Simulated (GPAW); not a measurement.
Consider O vacancy in ZnO (monolayer).

```cif
data_structure
_symmetry_space_group_name_H-M 'P 1'
_symmetry_Int_Tables_number 1
_cell_length_a 8.7045
_cell_length_b 8.7045
_cell_length_c 10.4000
_cell_angle_alpha 90.000
_cell_angle_beta 90.000
_cell_angle_gamma 120.000
_cell_volume 682.42
loop_
_atom_site_label
_atom_site_type_symbol
_atom_site_fract_x
_atom_site_fract_y
_atom_site_fract_z
_atom_site_occupancy
Zn1 Zn 0.96787 0.97625 0.49950 1
Zn2 Zn 0.42800 0.14285 0.49964 1
Zn3 Zn 0.85209 0.29013 0.49968 1
Zn4 Zn 0.28019 0.41854 0.49967 1
Zn5 Zn 0.72196 0.60198 0.49953 1
Zn6 Zn 0.15222 0.71885 0.49972 1
Zn7 Zn 0.59462 0.84957 0.49959 1
O8 O 0.18143 0.95411 0.49959 1
O9 O 0.61652 0.08520 0.49996 1
O10 O 0.03752 0.22835 0.49961 1
O11 O 0.48607 0.38932 0.49960 1
O12 O 0.90453 0.53318 0.49961 1
O13 O 0.34329 0.66706 0.49997 1
```

Absorber: atom 1, with 2 O at 1.96 Å (bent, 109°). Method: GPAW, PBE, excited-electron core hole (neutral cell), 13-atom cell with 8.7 Å between holes, 3×3×1 k points, dipole transitions, Gaussian full width 1.67 eV up to 4 eV, rising linearly to 3.5 eV at 25 eV.

Q: Where do the maxima of the Zn K edge fall?

Main maxima up to 21 eV above the zero (height): 1.4 eV (1.09), 3.8 eV (1.20), 11.4 eV (1.71) and 17.0 eV (0.82). A K edge sees empty p states on the absorber. The total-energy difference is 9660.15 eV. The tabulated edge of the element is 9659 eV. The functional leaves an error of a few eV in such absolute values.

The Zn K spectrum (energy from the bottom of the conduction band, which holds the excited electron; intensity scaled to a mean of 1 over the first 20 eV):

```tsv
E (eV)	isotropic	ε ∥ x	ε ∥ y	ε ∥ z
-2.0	0.00	0.00	0.00	0.00
-1.4	0.01	0.01	0.01	0.00
-0.8	0.04	0.05	0.05	0.04
-0.2	0.19	0.13	0.15	0.30
0.4	0.57	0.23	0.28	1.21
1.0	1.02	0.30	0.36	2.40
1.6	1.04	0.36	0.38	2.38
2.2	0.75	0.41	0.38	1.47
2.8	0.80	0.45	0.42	1.52
3.4	1.11	0.52	0.50	2.31
4.0	1.19	0.71	0.63	2.21
4.6	1.06	1.08	0.86	1.25
5.2	1.04	1.42	1.11	0.58
5.8	1.06	1.41	1.20	0.56
6.4	1.05	1.19	1.11	0.84
7.0	1.03	1.05	1.00	1.04
7.6	0.98	1.04	0.94	0.96
8.2	0.90	1.07	0.96	0.68
8.8	0.90	1.13	1.06	0.50
9.4	1.05	1.31	1.30	0.52
10.0	1.31	1.63	1.68	0.62
10.6	1.57	1.92	2.06	0.74
11.2	1.71	1.97	2.24	0.91
11.8	1.64	1.74	2.08	1.09
12.4	1.40	1.35	1.69	1.15
13.0	1.12	1.02	1.28	1.06
13.6	0.90	0.82	0.99	0.90
14.2	0.78	0.73	0.83	0.76
14.8	0.73	0.72	0.76	0.69
15.4	0.73	0.77	0.75	0.69
16.0	0.77	0.85	0.78	0.70
16.6	0.81	0.92	0.83	0.69
17.2	0.82	0.93	0.86	0.67
17.8	0.80	0.89	0.86	0.66
18.4	0.79	0.83	0.86	0.67
19.0	0.79	0.79	0.88	0.70
19.6	0.81	0.77	0.92	0.75
20.2	0.85	0.77	0.97	0.81
20.8	0.89	0.77	1.01	0.90
21.4	0.92	0.78	1.01	0.99
22.0	0.94	0.79	0.98	1.05
```

The hole lies in one spin channel, while the script sums the empty states of both and takes the lower zero; where the two channels are split, this blurs and shifts the curve. The script folds with a Gaussian, whereas the core hole's own line is a Lorentzian, so the onset is too steep and the first peak too high. The starting moments shrank to 0.00 μB or less, so this is hardly a magnetic state. Some eV above the zero the states pass the vacuum level, and features normal to the sheet may then be states of the box. In so small a cell the defects form an ordered array, and no site is far from one. Lifetime broadening is put in by hand, and intensities beyond about 20 eV depend on it and on the partial waves.

Wall times in the study that this comes from, which may hold more runs than are used here (GPAW, PBE, spin-polarised, Zn7O6, 13 atoms, cutoff 450 eV), all on 4 MPI ranks of Arm Neoverse V2, shared host:

| run | k-mesh | spectrum's k-mesh | empty bands | core hole | runs | wall time |
| --- | --- | --- | --- | --- | --- | --- |
| relaxation | 2×2×1 | – | – | – | 1 | 15 min |
| SCF | 4×4×1 | – | – | – | 1 | 3.3 min |
| SCF | 2×2×1 | – | – | – | 1 | 87 s |
| core-level spectrum | 2×2×1 | 3×3×1 | 191 | XCH | 2 | 10 min each |

[Banner, clock and machine lines of the logs are left out without a mark of their own.]

[Logs are printed without paths, hosts, clocks, repeated set-up lines and the standing remarks that a program may print on its own settings, such as how far it seeks lower states.]

[Hosts, paths, dates, database ids (printed as entryN), source tags and the programs' standing remarks are cut or masked in the printed files.]

[Lists of maxima count a maximum above −3 eV only where it reaches 4 % of the highest in the window and stands out from its surroundings by 2 % of it (1.5 % where it reaches 55 %); shoulders and weaker maxima are passed over, and of the rest the first, up to two pre-edge ones and the few strongest are named.]
